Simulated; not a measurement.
## F on Fe(100): change of the work function

How does F on the top site change the work function of Fe(100) as the layer fills?

Method: plane-wave DFT, PBE, built-in PAW, in the first sound run; inputs show where later runs differ.

**1. The starting structure**

The cell holds 5 atoms: 5 Fe. Its edges and angles: a = 2.870 Å, b = 2.870 Å, c = 23.740 Å, α = 90.0°, β = 90.0°, γ = 90.0°. Vacuum lies along c.

**2. The clean slab**

The bare slab comes first, as the zero from which every change is counted. The two lowest layers are held at bulk places and the upper ones relax. The dipole correction removes the false field that a one-sided slab makes across the periodic vacuum, so each face gets a flat vacuum level of its own.

Contents of input.yaml:

```yaml
crystal:
  lattice:
    - [2.87, 0.0, 0.0]
    - [0.0, 2.87, 0.0]
    - [0.0, 0.0, 23.74]
  atoms:
    - { symbol: Fe, position: [0.0, 0.0, 0.3791069924], spin: 2.5 }
    - { symbol: Fe, position: [0.5, 0.5, 0.4395534962], spin: 2.5 }
    - { symbol: Fe, position: [0.0, 0.0, 0.5], spin: 2.5 }
    - { symbol: Fe, position: [0.5, 0.5, 0.5604465038], spin: 2.5 }
    - { symbol: Fe, position: [0.0, 0.0, 0.6208930076], spin: 2.5 }
magnetization:
  spin_polarized: true
kpoints:
  mp_grid: { grid: [10, 10, 1] }
hamiltonian:
  xc: pbe
scf:
  occupations: { method: fermi_dirac, width: 0.1 }
  convergence: { dr2_threshold: 1.0e-08 }
efield:
  axis: 3
  dipole_correction: true
  ramp_position: 0.97
  ramp_width: 0.06
relax:
  f_tol: 0.02
  max_steps: 60
  constraints: [{ sites: [0, 1] }]
output:
  write_potential: true
  write_density: true
  volumetric_format: npy
```

Command:

```console
$ dft run input.yaml --threads 4 --pin off --max-ram 12288MiB --backend cpu --events-out ev --progress --plain --runs-dir out
```

Numbers of over 12 decimals in the logs are rounded to 6 here.

The log of the run:

```text
Engine: dft, aarch64-unknown-linux-gnu
Pseudopotentials: kind: paw
Pseudopotential: Fe, paw, valence charge 16, recommended cutoff 420 eV (normal), Fe.paw
Functional definition: PBE
  parameter kappa = 0.804
  parameter beta = 0.066725
  exchange = pbe_x(kappa = kappa, mu = beta*pi^2/3)
  correlation = pbe_c(beta = beta)
Crystal: 5 atoms, lattice volume = 195.544 Å³
Basis set: ecut = 420 eV, 3827 PW (Γ), exchange–correlation on 40×40×320 points (8 copies of the dense FFT grid, shifted against one another)
Bands: 56, of which v1, the nominal top of the filled ones, is band 40 counted from 1 (39 counted from 0)
Symmetry: 8 space group operations
k-points: 21 of 100
Non-local potential: Fe, projectors of the file, l = 0: 3, l = 1: 2, l = 2: 3, l = 3: 1
PAW form: soft (Blöchl's): semilocal exchange-correlation on the pseudo side does not see the compensation charge
PAW one-centre angular grid: Fe, 590 points (default); XC on 64 Gauss nodes
Initial density: superposition of atomic densities (neutral atoms: chi_scale 0, normalization atom)
Starting moments: Σ|m| = 12.5 μB on 5 of 5 sites
Initial wavefunctions: pseudopotential atomic-orbital guess
Functional: x = pbe(κ = 0.804, μ = 0.219515), c = pbe(β = 0.066725)
SCF iter   1: F=—  HF=-22399.003503 eV  |F-HF|=—  |Δ(HF+E_count)|=         —  Δρ=4.37e-2 (↑1.80e-2 ↓4.37e-2)  dr2=1.35e1  dr2_m=1.15e0  M=12.634 μB ∫|m|=12.767 μB  β_m=1.00  ethr=3.10e-3  p=0.000 e·Å  D=1.02e-13 V/Å  ΔV_dip=-0.00 eV  dr2_dipole=4.20e-8  V_vac-E_F(+/−)=7.33/7.33 eV  ⟨swp⟩=10.5  Hψ=12217  notcnv=0  defer=27
Mixer restart at iter 1: flushing history
efield: sawtooth ramp at fractional position 0.9700 (set: `efield.ramp_position`, or a place that a band, a saddle search or an elastic batch's reference lends), width 0.0600; the density the first Hamiltonian is built on has a dipole p = 0.000 e·Å; the dipole correction subtracts the counter field D = 1.02e-13 V/Å, which shifts the + side's vacuum level by -0.00 eV against the − side's; the planar-averaged density in the ramp window peaks in size at 5.2e-7 e/Å³
preconditioner: auto → LDOS  [metal: Δε(μ)=0.007 eV  Ē_g=6.349 eV  σ=0.100 eV  W_gap=0.02  n_scr=44 (ndim 8)  ℏωp=16.8 eV  f_vac=0.612  D(μ)=7.07/eV (n_scr^D=62)]
spin=Collinear: LDOS preconditioning applied to the charge; magnetization (m = ρ↑ − ρ↓) channel mixes plain (no charge-response kernel on spin).
SCF iter   2: F=—  HF=-22397.245950 eV  |F-HF|=—  |Δ(HF+E_count)|=    1.76e0  Δρ=1.34e-2 (↑1.34e-2 ↓1.11e-2)  dr2=2.59e0  dr2_m=1.32e-1  M=12.888 μB ∫|m|=13.263 μB  β_m=0.36  ethr=3.10e-3  p=-0.000 e·Å  D=-2.88e-6 V/Å  ΔV_dip=0.00 eV  dr2_dipole=3.55e-10  V_vac-E_F(+/−)=5.73/5.73 eV  ⟨swp⟩=3.1  Hψ=4350  notcnv=0  defer=109
density mixer auto → msr1: a metal under ldos (density of states about μ 2.82 of a free-electron gas's, 44 screened modes)
SCF iter   3: F=—  HF=-22398.654337 eV  |F-HF|=—  |Δ(HF+E_count)|=    1.41e0  Δρ=6.93e-3 (↑6.93e-3 ↓4.42e-3)  dr2=2.25e-1  dr2_m=2.80e-2  M=12.936 μB ∫|m|=13.432 μB  β_m=0.46  ethr=3.10e-3  p=-0.000 e·Å  D=-2.70e-6 V/Å  ΔV_dip=0.00 eV  dr2_dipole=9.96e-11  V_vac-E_F(+/−)=4.59/4.59 eV  ⟨swp⟩=2.8  Hψ=3467  notcnv=0  defer=109
SCF iter   4: F=—  HF=-22399.651565 eV  |F-HF|=—  |Δ(HF+E_count)|=         —  Δρ=7.29e-3 (↑7.29e-3 ↓5.75e-3)  dr2=4.31e-2  dr2_m=6.48e-2  M=13.322 μB ∫|m|=13.873 μB  β_m=0.46  ethr=2.81e-4  p=-0.000 e·Å  D=-2.74e-6 V/Å  ΔV_dip=0.00 eV  dr2_dipole=8.22e-10  V_vac-E_F(+/−)=3.98/3.98 eV  ⟨swp⟩=3.2  Hψ=4234  notcnv=0  defer=104
SCF iter   5: F=—  HF=-22399.843925 eV  |F-HF|=—  |Δ(HF+E_count)|=   1.92e-1  Δρ=3.26e-3 (↑3.26e-3 ↓2.72e-3)  dr2=1.19e-2  dr2_m=1.36e-2  M=13.297 μB ∫|m|=13.869 μB  β_m=0.64  ethr=5.39e-5  p=0.000 e·Å  D=1.46e-7 V/Å  ΔV_dip=-0.00 eV  dr2_dipole=1.91e-10  V_vac-E_F(+/−)=3.79/3.79 eV  ⟨swp⟩=2.6  Hψ=4896  notcnv=0  defer=103
SCF iter   6: F=—  HF=-22399.878917 eV  |F-HF|=—  |Δ(HF+E_count)|=   3.50e-2  Δρ=2.03e-3 (↑2.03e-3 ↓1.44e-3)  dr2=5.84e-3  dr2_m=3.98e-3  M=13.344 μB ∫|m|=13.919 μB  β_m=0.73  ethr=1.49e-5  p=0.000 e·Å  D=4.48e-7 V/Å  ΔV_dip=-0.00 eV  dr2_dipole=5.44e-12  V_vac-E_F(+/−)=3.83/3.83 eV  ⟨swp⟩=2.6  Hψ=4731  notcnv=0  defer=105
SCF iter   7: F=—  HF=-22399.879975 eV  |F-HF|=—  |Δ(HF+E_count)|=   1.06e-3  Δρ=5.22e-4 (↑5.22e-4 ↓3.80e-4)  dr2=5.49e-4  dr2_m=1.84e-4  M=13.333 μB ∫|m|=13.913 μB  β_m=0.76  ethr=7.30e-6  p=0.000 e·Å  D=4.49e-7 V/Å  ΔV_dip=-0.00 eV  dr2_dipole=6.12e-15  V_vac-E_F(+/−)=3.82/3.82 eV  ⟨swp⟩=2.1  Hψ=4009  notcnv=0  defer=105
SCF iter   8: F=—  HF=-22399.880296 eV  |F-HF|=—  |Δ(HF+E_count)|=   3.21e-4  Δρ=2.47e-4 (↑2.47e-4 ↓2.37e-4)  dr2=2.20e-4  dr2_m=3.22e-5  M=13.336 μB ∫|m|=13.918 μB  β_m=0.72  ethr=6.87e-7  p=0.000 e·Å  D=2.61e-7 V/Å  ΔV_dip=-0.00 eV  dr2_dipole=1.38e-11  V_vac-E_F(+/−)=3.83/3.83 eV  ⟨swp⟩=3.4  Hψ=4943  notcnv=0  defer=106
SCF iter   9: F=—  HF=-22399.880313 eV  |F-HF|=—  |Δ(HF+E_count)|=   1.73e-5  Δρ=9.58e-5 (↑8.22e-5 ↓9.58e-5)  dr2=2.78e-5  dr2_m=8.75e-6  M=13.339 μB ∫|m|=13.921 μB  β_m=0.86  ethr=2.75e-7  p=0.000 e·Å  D=8.07e-8 V/Å  ΔV_dip=-0.00 eV  dr2_dipole=2.01e-11  V_vac-E_F(+/−)=3.83/3.83 eV  ⟨swp⟩=2.1  Hψ=3752  notcnv=0  defer=110
SCF iter  10: F=—  HF=-22399.880329 eV  |F-HF|=—  |Δ(HF+E_count)|=   1.57e-5  Δρ=6.14e-5 (↑6.14e-5 ↓2.52e-5)  dr2=1.06e-5  dr2_m=1.01e-6  M=13.340 μB ∫|m|=13.922 μB  β_m=0.75  ethr=3.47e-8  p=0.000 e·Å  D=8.89e-8 V/Å  ΔV_dip=-0.00 eV  dr2_dipole=3.10e-11  V_vac-E_F(+/−)=3.83/3.83 eV  ⟨swp⟩=2.1  Hψ=4072  notcnv=0  defer=110
SCF iter  11: F=—  HF=-22399.880327 eV  |F-HF|=—  |Δ(HF+E_count)|=   2.05e-6  Δρ=3.46e-5 (↑3.46e-5 ↓2.11e-5)  dr2=3.10e-6  dr2_m=4.92e-7  M=13.340 μB ∫|m|=13.922 μB  β_m=0.69  ethr=1.32e-8  p=-0.000 e·Å  D=-6.04e-9 V/Å  ΔV_dip=0.00 eV  dr2_dipole=6.80e-12  V_vac-E_F(+/−)=3.83/3.83 eV  ⟨swp⟩=2.4  Hψ=3920  notcnv=0  defer=110
SCF iter  12: F=—  HF=-22399.880327 eV  |F-HF|=—  |Δ(HF+E_count)|=   2.25e-7  Δρ=4.90e-6 (↑4.74e-6 ↓4.90e-6)  dr2=6.18e-8  dr2_m=2.70e-8  M=13.340 μB ∫|m|=13.922 μB  β_m=0.84  ethr=3.87e-9  p=0.000 e·Å  D=3.80e-8 V/Å  ΔV_dip=-0.00 eV  dr2_dipole=3.64e-12  V_vac-E_F(+/−)=3.84/3.84 eV  ⟨swp⟩=2.8  Hψ=3784  notcnv=0  defer=108
SCF iter  13: F=—  HF=-22399.880327 eV  |F-HF|=—  |Δ(HF+E_count)|=   9.23e-8  Δρ=1.66e-6 (↑1.66e-6 ↓1.08e-6)  dr2=9.84e-9  dr2_m=1.96e-9  M=13.340 μB ∫|m|=13.922 μB  β_m=0.87  ethr=7.72e-11  p=-0.000 e·Å  D=-4.16e-8 V/Å  ΔV_dip=0.00 eV  dr2_dipole=3.92e-12  V_vac-E_F(+/−)=3.84/3.84 eV  ⟨swp⟩=3.0  Hψ=4364  notcnv=0  defer=108
[...]
spin=Collinear: LDOS preconditioning applied to the charge; magnetization (m = ρ↑ − ρ↓) channel mixes plain (no charge-response kernel on spin).
SCF iter   2: F=—  HF=-22399.901306 eV  |F-HF|=—  |Δ(HF+E_count)|=   5.63e-3  Δρ=7.65e-4 (↑7.18e-4 ↓7.65e-4)  dr2=5.65e-3  dr2_m=1.54e-4  M=13.227 μB ∫|m|=13.785 μB  β_m=0.32  ethr=2.71e-5  p=0.001 e·Å  D=5.24e-4 V/Å  ΔV_dip=-0.01 eV  dr2_dipole=6.35e-4  V_vac-E_F(+/−)=3.82/3.83 eV  ⟨swp⟩=2.0  Hψ=3723  notcnv=0  defer=107
density mixer auto → msr1: a metal under ldos (density of states about μ 2.50 of a free-electron gas's, 44 screened modes)
SCF iter   3: F=—  HF=-22399.900967 eV  |F-HF|=—  |Δ(HF+E_count)|=   3.39e-4  Δρ=7.20e-4 (↑7.20e-4 ↓3.88e-4)  dr2=1.64e-3  dr2_m=3.29e-4  M=13.224 μB ∫|m|=13.780 μB  β_m=0.59  ethr=7.06e-6  p=0.001 e·Å  D=5.33e-4 V/Å  ΔV_dip=-0.01 eV  dr2_dipole=2.23e-4  V_vac-E_F(+/−)=3.82/3.83 eV  ⟨swp⟩=1.4  Hψ=2453  notcnv=0  defer=108
SCF iter   4: F=—  HF=-22399.901537 eV  |F-HF|=—  |Δ(HF+E_count)|=   5.70e-4  Δρ=3.39e-4 (↑3.39e-4 ↓1.78e-4)  dr2=2.35e-4  dr2_m=1.05e-4  M=13.220 μB ∫|m|=13.775 μB  β_m=0.69  ethr=2.05e-6  p=-0.000 e·Å  D=-7.02e-5 V/Å  ΔV_dip=0.00 eV  dr2_dipole=7.90e-5  V_vac-E_F(+/−)=3.83/3.83 eV  ⟨swp⟩=2.0  Hψ=3512  notcnv=0  defer=108
SCF iter   5: F=—  HF=-22399.901521 eV  |F-HF|=—  |Δ(HF+E_count)|=   1.63e-5  Δρ=1.20e-4 (↑8.78e-5 ↓1.20e-4)  dr2=3.60e-5  dr2_m=8.21e-6  M=13.220 μB ∫|m|=13.776 μB  β_m=0.72  ethr=2.94e-7  p=-0.001 e·Å  D=-6.31e-4 V/Å  ΔV_dip=0.01 eV  dr2_dipole=3.01e-7  V_vac-E_F(+/−)=3.85/3.83 eV  ⟨swp⟩=2.5  Hψ=4012  notcnv=0  defer=108
SCF iter   6: F=—  HF=-22399.901529 eV  |F-HF|=—  |Δ(HF+E_count)|=   8.22e-6  Δρ=1.37e-4 (↑1.37e-4 ↓4.35e-5)  dr2=3.25e-5  dr2_m=8.17e-6  M=13.219 μB ∫|m|=13.774 μB  β_m=0.62  ethr=4.50e-8  p=-0.001 e·Å  D=-8.22e-4 V/Å  ΔV_dip=0.02 eV  dr2_dipole=1.75e-6  V_vac-E_F(+/−)=3.85/3.83 eV  ⟨swp⟩=2.6  Hψ=4440  notcnv=0  defer=107
SCF iter   7: F=—  HF=-22399.901519 eV  |F-HF|=—  |Δ(HF+E_count)|=   1.03e-5  Δρ=2.52e-5 (↑2.52e-5 ↓1.43e-5)  dr2=9.01e-7  dr2_m=5.90e-7  M=13.220 μB ∫|m|=13.774 μB  β_m=0.75  ethr=4.06e-8  p=-0.001 e·Å  D=-9.66e-4 V/Å  ΔV_dip=0.02 eV  dr2_dipole=1.26e-7  V_vac-E_F(+/−)=3.85/3.83 eV  ⟨swp⟩=2.4  Hψ=3818  notcnv=0  defer=107
SCF iter   8: F=—  HF=-22399.901519 eV  |F-HF|=—  |Δ(HF+E_count)|=   3.88e-7  Δρ=1.53e-5 (↑1.53e-5 ↓1.23e-5)  dr2=8.67e-7  dr2_m=1.17e-7  M=13.220 μB ∫|m|=13.774 μB  β_m=0.63  ethr=1.13e-9  p=-0.001 e·Å  D=-1.03e-3 V/Å  ΔV_dip=0.02 eV  dr2_dipole=2.45e-8  V_vac-E_F(+/−)=3.86/3.83 eV  ⟨swp⟩=2.6  Hψ=4448  notcnv=0  defer=107
SCF iter   9: F=—  HF=-22399.901519 eV  |F-HF|=—  |Δ(HF+E_count)|=   8.39e-8  Δρ=4.37e-6 (↑2.92e-6 ↓4.37e-6)  dr2=6.66e-8  dr2_m=1.32e-8  M=13.220 μB ∫|m|=13.774 μB  β_m=0.62  ethr=1.08e-9  p=-0.001 e·Å  D=-1.05e-3 V/Å  ΔV_dip=0.02 eV  dr2_dipole=5.86e-9  V_vac-E_F(+/−)=3.86/3.83 eV  ⟨swp⟩=2.2  Hψ=3660  notcnv=0  defer=107
SCF iter  10: F=—  HF=-22399.901519 eV  |F-HF|=—  |Δ(HF+E_count)|=   1.78e-8  Δρ=3.84e-6 (↑3.84e-6 ↓1.51e-6)  dr2=3.14e-8  dr2_m=3.97e-9  M=13.220 μB ∫|m|=13.774 μB  β_m=0.51  ethr=8.32e-11  p=-0.001 e·Å  D=-1.05e-3 V/Å  ΔV_dip=0.02 eV  dr2_dipole=2.79e-10  V_vac-E_F(+/−)=3.86/3.83 eV  ⟨swp⟩=2.7  Hψ=4179  notcnv=0  defer=107
SCF iter  11: F=—  HF=-22399.901519 eV  |F-HF|=—  |Δ(HF+E_count)|=   7.24e-9  Δρ=7.35e-7 (↑7.35e-7 ↓6.38e-7)  dr2=1.19e-9  dr2_m=3.53e-10  M=13.220 μB ∫|m|=13.774 μB  β_m=0.50  ethr=3.93e-11  p=-0.001 e·Å  D=-1.06e-3 V/Å  ΔV_dip=0.03 eV  dr2_dipole=1.54e-12  V_vac-E_F(+/−)=3.86/3.83 eV  ⟨swp⟩=2.6  Hψ=3975  notcnv=0  defer=107
SCF iter  12: F=-22399.901519 eV  HF=-22399.901519 eV  |F-HF|=2.95e-9  |Δ(HF+E_count)|=   6.85e-9  Δρ=1.27e-6 (↑3.93e-7 ↓1.27e-6)  dr2=7.28e-9  dr2_m=5.34e-10  M=13.220 μB ∫|m|=13.774 μB  ethr=1.49e-12  p=-0.001 e·Å  D=-1.05e-3 V/Å  ΔV_dip=0.03 eV  dr2_dipole=5.16e-10  V_vac-E_F(+/−)=3.86/3.83 eV  ⟨swp⟩=5.6  Hψ=12890  notcnv=0
SCF 3 converged in 12 iterations: F = -22399.901519 eV  dr2 = 7.28e-9
relax step   3: F+E_penalty+E_count = -22399.90151905 eV  Δ(F+E_penalty+E_count) = -6.180e-3 eV  max|allowed force component| = 1.748e-2 eV/Å  Δτ_max = 0.0544 Å  (12 SCF iters, accepted)
NSCF: frozen V_eff on 21 k-points
the band table was solved once a step of the walk had ended and its energy, with any forces and stress, was formed, with the checks that follow a solve (13240 applications of the Hamiltonian). They found nothing against the state; the energy, forces and stress were not computed again (output.eigenvalues in the input reference)
WARN: The output density's exchange-correlation potential varies sharply where the density is thin. Do not read a vacuum level from v_tot or v_xc, or from such a field of the output density. On a cell that repeats whose density bears no net charge and no dipole along the vacuum's axis use v_es (v_loc + v_h of the components); under efield.dipole_correction with no amplitude use v_es + v_field, which holds any externa [...]
SCF converged after 12 iterations
Magnetization: 13.2196 μB (46.6098 up, 33.3902 down)
Absolute magnetization: 13.7748 μB (∫|ρ↑−ρ↓|, with the PAW one-centre terms)
Spin contamination: 0.2269 ħ² per cell (⟨S²⟩ above its minimum at these occupations)
Per-site moments (μB) at R_I (Å): [(2.971256, 1.025266), (2.378410, 1.021198), (2.502540, 1.021198), (2.306174, 1.004049), (2.917643, 1.004049)]
Free energy (F): -22399.901519 eV
Harris-Foulkes:  -22399.901519 eV  (|F-HF|=2.95e-9)
Internal energy: -22399.717438 eV  (E = F + TS)
E sigma→0 (E₀):  -22399.809479 eV
Entropy (-TS):   -0.184081 eV (-36.816 meV/atom)
Fermi energy:    2.830636 eV
Dipole field:    D = -0.001086 V/Å  (p = -0.001173 e·Å, saw-weighted, corrected)
Work function:   Φ+ = 3.8562 eV   Φ− = 3.8304 eV
Levels:          The Fermi level and band energies are counted from a zero that moves with the ramp; work functions are not
--- Per-component energies (eV) ---
  E_band       = -2318.881932
  E_kinetic    = 1740.074507
  E_local      = -149140.443679  (includes V_loc(G=0)·N_el)
  E_nonlocal   = 1108.494206
  E_hartree    = 73116.063341
  E_xc         = -582.133596
  E_vxc        = -749.021399  (∫ρ·V_xc dr)
  E_paw        = -6841.218724  (= ΣΔE_a)
  E_vpaw       = -1510.109344  (= ΣTr[D̂ρ^β])
  E_aug_tail   = 0.004031  (compensation charges beyond the density's cutoff)
  E_efield     = 0.000001  (sawtooth field / dipole correction)
  E_vefield    = -0.002345  (∫n·V_field dr)
  E_ewald      = 58199.442475
  E_smearing   = -0.184081  (= −TS)
  E_closure    = -0.000000  (closes the sum)
  Σ components = -22399.901519   (vs F -22399.901519, Δ=0.00e0)
--- Forces (eV/Å), atoms counted from 1 ---
  atom   1  Fe     0.00000000     0.00000000     0.44641190
  atom   2  Fe     0.00000000     0.00000000    -0.44525860
  atom   3  Fe     0.00000000     0.00000000    -0.00422690
  atom   4  Fe     0.00000000     0.00000000    -0.01439269
  atom   5  Fe     0.00000000     0.00000000     0.01747687
  max |Σ_I F_I| component: 1.06e-5 eV/Å
--- Band table (eV; the first three rows and the last of 42) ---
  k-point 0 ↑: bands = [... 36 lower, 0.7054, 0.8088, 0.9244, 1.2657, 1.4139, 1.4694, 1.4694, 1.8781, ... 12 higher]
  k-point 1 ↑: bands = [... 36 lower, 0.9404, 0.9430, 0.9953, 1.1268, 1.4384, 1.4458, 1.7296, 1.8519, ... 12 higher]
  k-point 2 ↑: bands = [... 36 lower, 1.0355, 1.0810, 1.1540, 1.3622, 1.4440, 1.4691, 1.8594, 1.8829, ... 12 higher]
  k-point 20 ↓: bands = [... 36 lower, 4.1769, 4.5081, 4.6201, 4.6580, 4.6787, 4.7452, 4.7685, 4.8144, ... 12 higher]
--- Relaxed structure (3 steps of the walk, 3 accepted, 0 SCFs on fresh bases) ---
  F+E_penalty+E_count = -22399.90151905 eV   max|allowed force component| = 1.748e-2 eV/Å
  atoms:
    - { symbol: Fe, position: [0.0, 0.0, 0.3791069924] }
    - { symbol: Fe, position: [0.5, 0.5, 0.4395534962] }
    - { symbol: Fe, position: [0, 0.0, 0.499278] }
    - { symbol: Fe, position: [0.5, 0.5, 0.559881] }
    - { symbol: Fe, position: [0, 0.0, 0.616492] }
```

Run time: 48 s. Hardware: 4 threads of Arm Neoverse V2, shared host; peak memory 0.73 GiB.

Step by step:

```csv
step,energy less that of the first step (eV),largest force component (eV/Å)
1,0.0000,0.4526
2,-0.0150,0.2499
3,-0.0212,0.0175
```

The run keeps the 8 symmetry operations that it works with, so distortions that break them were not tested.

The atoms that moved most (Å):

```csv
atom,dx,dy,dz,length
Fe5,0.000,0.000,-0.104,0.104
Fe3,0.000,0.000,-0.017,0.017
Fe4,0.000,0.000,-0.013,0.013
```

The relaxed structure:

```xyz
5
Lattice="2.8700 0.0000 0.0000 0.0000 2.8700 0.0000 0.0000 0.0000 23.7400" Properties=species:S:1:pos:R:3
Fe    0.0000    0.0000    9.0000
Fe    1.4350    1.4350   10.4350
Fe    0.0000    0.0000   11.8529
Fe    1.4350    1.4350   13.2916
Fe    0.0000    0.0000   14.6355
```

Numbers from this step:

| Quantity | Value |
| --- | --- |
| energy at zero smearing | -22399.8095 eV |
| total moment | 13.22 μB |
| site moments | 2.971, 2.378, 2.503, 2.306, 2.918 μB |
| work function, upper face | 3.856 eV |
| work function, lower face | 3.830 eV |
| dipole along the normal | -0.001173 e·Å |
| step between the vacuum levels | 0.02578 eV |

Running mean over 1.435 Å of the planar mean; the ramp of the sawtooth is left out. Table of electron's electrostatic potential energy less the Fermi level by z:

```csv
z (Å),electron's electrostatic potential energy less the Fermi level (eV)
3.0,3.83
3.5,3.83
4.0,3.83
4.5,3.83
5.0,3.83
5.5,3.82
6.0,3.79
6.5,3.70
7.0,3.41
7.5,2.41
8.0,-0.871
8.5,-5.84
9.0,-9.01
9.5,-9.59
10.0,-9.60
10.5,-9.62
11.0,-9.71
11.5,-9.67
12.0,-9.56
12.5,-9.52
13.0,-9.63
13.5,-10.2
14.0,-10.5
14.5,-9.82
15.0,-7.06
15.5,-2.15
16.0,1.87
16.5,3.28
17.0,3.68
17.5,3.80
18.0,3.84
18.5,3.85
19.0,3.85
19.5,3.86
20.0,3.86
20.5,3.86
```

Site moment by atom:

```csv
atom,site moment (μB)
Fe1,2.97
Fe2,2.38
Fe3,2.50
Fe4,2.31
Fe5,2.92
```

The relaxation took 3 steps and lowered the energy by 0.021 eV; the largest force on the free atoms ends at 0.017 eV/Å.

The work function of the upper face is 3.86 eV.

(Part 1 of 5 ends here.)

[Logs are printed without paths, hosts, clocks, repeated set-up lines and the standing remarks that a program may print on its own settings, such as how far it seeks lower states.]

[Hosts, paths, dates, database ids (printed as entryN), source tags and the programs' standing remarks are cut or masked in the printed files.]

[Maps of the electrostatic potential energy from the program leave out the sawtooth potential of an applied field or a dipole correction, so their vacuum need not be flat; planar profiles and work functions include it.]
